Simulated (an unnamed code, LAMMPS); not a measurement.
# Molecular dynamics of glassy 64SiO2-28Al2O3-4SrO-4Li2O (mol %) (88 atoms), part 3 of 3

Aim: follow glassy 64SiO2-28Al2O3-4SrO-4Li2O (mol %) (88 atoms) for a short time with forces from DFT, then look at structure and electrons in the last frame.

unnamed code; Kohn-Sham DFT, PBE, PAW (set soft_2), plane waves.

The cell: 16 Si, 14 Al, 1 Sr, 2 Li and 55 O. The quench rate of 200 K/ps far exceeds what a furnace or splat quench reaches. The network of bonds at the start is that of the classical potential that made the cell. The Brillouin zone is sampled at Γ only, in a cell whose shortest periodic width is 10 Å.

So far, density (g/cm³): step 4 (structure statistics late in the run) 2.77.

## Step 5: Single point at the last frame (continued)

The levels nearest the highest filled one (over half full), pooled over k-points and spins:

```csv
level less the highest filled one (eV),occupation
-0.516,2
-0.420,2
-0.374,2
-0.218,2
-0.0616,2
0,2
3.74,0
5.22,0
5.44,0
5.62,0
5.70,0
5.85,0
```

Electrostatic potential energy in the ab plane at fractional z = 0.037, with atoms of Si and Al and Li and O within 0.2 Å of it. With pseudopotentials it is smooth inside the atoms' cores, unlike the true potential.

Values in eV, 13 rows by 16 columns, each cell a mean:
```
  9  11  11   8  -2 -13   2   8   8   9  10  10   8 -23 -22   6
  9  11  10   7  -5 -19   0   8   9  10  10  10   9   6   5   7
 10  10   9   8   6   6   7   8   8   8   7   7   8   8   8  10
 11  10   9   8   9   9   9   9   8   4 -11  -4   7   9   9  10
 10  11  10  10  10  10  11  10  10   6  -5   0   6   5   9   9
 10  11   9   7   6   5  10  11  10  10   8   8 -22 -27   4   8
 10   9   3 -13 -14 -15   5  10  11  11   9   1 -20 -16   6   9
 10   8   3 -12 -10   4   9  11  11  11   7 -17 -31 -23   3   9
  5   6 -14 -15   5   8  10  11  11  11   9  -2 -16  -9 -11   3
 -9   0 -12 -13   0   4   0   2   9   8   8   8   7   6  -3  -8
 -9  -2   5  -2 -19  -6   1   3   1  -4   3   8   9   7  -4  -7
  1   7   7 -14 -12   2   8   6  -8 -12  -3   7  10   9   6   0
  9  10   7 -18 -10   7   8   8   2  -1   4   9  10  -5  -5   8
```
Columns run along a (10.3 Å; values clipped at the 3rd and 97th percentile), rows up along b (10.3 Å). Atoms in or near the plane, at fractional coordinates: Si at (0.78, 0.41), Al at (0.98, 0.21), Li at (0.33, 0.91), O at (0.81, 0.56), O at (0.86, 0.97).

Valence density in the ab plane at fractional z = 0.037, with atoms of Si and Al and Li and O within 0.2 Å of it. It is the smooth field of the valence electrons, not physical close to the nuclei.

Values in e/Å³, 13 rows by 16 columns, each cell a mean:
```
0.1 0.0 0.1 0.2 0.5 2.1 0.3 0.5 0.6 0.2 0.0 0.0 0.4 3.5 3.3 0.4
0.2 0.2 0.1 0.0 0.6 3.2 0.3 0.2 0.2 0.1 0.0 0.1 0.1 0.4 0.4 0.2
0.3 0.3 0.1 0.0 0.0 0.0 0.0 0.0 0.0 0.0 0.1 0.1 0.0 0.0 0.0 0.1
0.1 0.1 0.0 0.0 0.0 0.0 0.0 0.0 0.0 0.1 1.2 0.4 0.0 0.0 0.0 0.0
0.0 0.1 0.1 0.1 0.0 0.0 0.0 0.0 0.0 0.1 0.6 0.3 0.4 0.5 0.1 0.0
0.0 0.1 0.3 0.2 0.3 0.6 0.2 0.0 0.0 0.0 0.0 0.3 3.5 4.6 0.6 0.1
0.0 0.1 0.2 0.3 0.9 1.8 0.7 0.1 0.0 0.0 0.1 0.3 1.5 1.8 0.3 0.0
0.0 0.1 0.2 0.4 0.4 0.4 0.2 0.0 0.0 0.1 0.2 0.3 0.2 0.4 0.4 0.1
0.1 0.3 2.2 2.2 0.3 0.1 0.1 0.1 0.0 0.0 0.1 0.3 0.3 0.9 1.6 0.6
0.1 0.3 1.9 2.0 0.4 0.3 1.1 0.9 0.1 0.0 0.0 0.1 0.1 0.3 0.6 0.3
0.1 0.1 0.2 0.4 0.3 0.4 0.9 0.7 0.2 0.1 0.1 0.0 0.0 0.0 0.1 0.1
0.1 0.1 0.4 2.0 1.4 0.3 0.1 0.1 0.1 0.2 0.1 0.0 0.0 0.1 0.1 0.1
0.1 0.1 0.4 2.8 1.7 0.2 0.1 0.2 0.3 0.2 0.1 0.0 0.2 1.5 1.4 0.2
```
Columns run along a (10.3 Å), rows up along b (10.3 Å). Atoms in or near the plane, at fractional coordinates: Si at (0.78, 0.41), Al at (0.98, 0.21), Li at (0.33, 0.91), O at (0.81, 0.56), O at (0.86, 0.97).

Mean Löwdin charges: Al +1.36, Li +0.84, O -0.82, Si +1.72, Sr +1.86 e (they miss 1.2 % of the electrons, so they add up to more than the cell's charge).

A closer look about Si8, which has 5 bonded neighbours where the commonest count for Si is 4: 11 atoms, nearest first, numbered in the order of the input, with positions taken from that point.

```
atom      x      y      z  distance (Å)  bonds  Löwdin charge (e)     Fx     Fy  Fz (eV/Å)
 Si8   0.00   0.00   0.00          0.00      5               1.72   0.15   4.45      -0.04
 O71   1.16  -0.93   0.41          1.55      2              -0.82   1.61  -1.56       0.42
 O44  -1.34  -0.63  -0.67          1.63      2              -0.76  -1.01   0.44       2.33
 O59  -0.73   0.57   1.49          1.75      2              -0.77   0.27  -1.23      -0.15
 O54   0.73   1.71   0.03          1.86      3              -0.81  -1.38   0.49       1.97
 O66   0.58   0.34  -1.86          1.97      3              -0.77   0.90   1.00       0.06
Al18   1.05   2.30  -1.58          2.98      5               1.36   1.46  -1.75      -2.52
Si13  -1.90  -1.66  -1.70          3.04      4               1.74  -0.95  -1.36      -3.78
Si15  -1.06  -0.29   2.85          3.06      4               1.73   1.72   1.16      -0.52
Al20   2.44  -1.82  -0.32          3.07      4               1.38  -1.87  -1.81      -0.94
Si12   0.79  -0.92  -2.90          3.14      4               1.74  -2.60   0.15       2.98
```

The column of bonds counts only the pairs O-Si within 2.16 Å, O-Al within 2.38 Å, O-Li within 2.58 Å, O-Sr within 3.23 Å; other neighbours, such as metal atoms beside each other in a compound, aren't counted, and periodic images can show an atom twice.

## Step 6: Results

```json
{"mean temperature, second half": "897.9 K", "temperature swing, second half": "66.83 K", "slope of the conserved energy against time, by least squares": "0.209 meV/atom/ps", "free energy per atom": "-601.7661 eV/atom", "pressure": "3.503 GPa", "r.m.s. force component": "1.382 eV/Å", "gap (highest filled to lowest empty level)": "3.744 eV", "wall time of the 2 DFT runs": "11 min"}
```

In words: Over the second half of 291 fs the temperature averages 898 K with swings of 67 K r.m.s. The conserved energy stays within 0.17 meV/atom, peak to peak. The count of bonds goes from 134 in the first frame to 137 in the last, by one set of cutoffs: 2 pairs passed out of them and 5 came within. The run spans 0.29 ps, too short for its means to be equilibrium values. Counting bonds as in the table, 93 % of Al atoms have 4, all Li atoms have 4, 51 % of O atoms have 2 and 94 % of Si atoms have 4 bonded neighbours. 78 % of the oxygens bridge two formers (Si and Al) and 0 % are non-bridging; 22 % join three. Between filled and empty levels lie 3.74 eV (at Γ alone); a semilocal functional tends to put such gaps too low. In a disordered cell it changes from sample to sample, and tail or defect levels can set it.

Caveats: The network of bonds at the start is that of the classical potential that made the cell; in DFT 2 of its 134 bonded pairs passed out of the cutoffs and 5 came within them. The stress is far from hydrostatic: its diagonal is 1.6, 5.3, 3.6 GPa, compression counted positive. The pressure of 3.5 GPa is that of one thermal frame at a volume set beforehand, without the kinetic term.

Wall times in the study that this comes from, which may hold more runs than are used here (SrLi2Al14Si16O55, 88 atoms), on shared hosts:

| program | run | level | k-mesh | cutoff | hardware | wall time |
| --- | --- | --- | --- | --- | --- | --- |
| unnamed code | dynamics of 291 steps | PBE | 1×1×1 | 420 eV | 4 threads of Intel Xeon 6975P-C (Granite Rapids) | 11 min |
| unnamed code | SCF and DOS | PBE | 1×1×1 | 420 eV | 4 threads of Intel Xeon 6975P-C (Granite Rapids) | 6.7 s |

[Logs are printed without paths, hosts, clocks, repeated set-up lines and the standing remarks that a program may print on its own settings, such as how far it seeks lower states.]

[Hosts, paths, dates, database ids (printed as entryN), source tags and the programs' standing remarks are cut or masked in the printed files.]
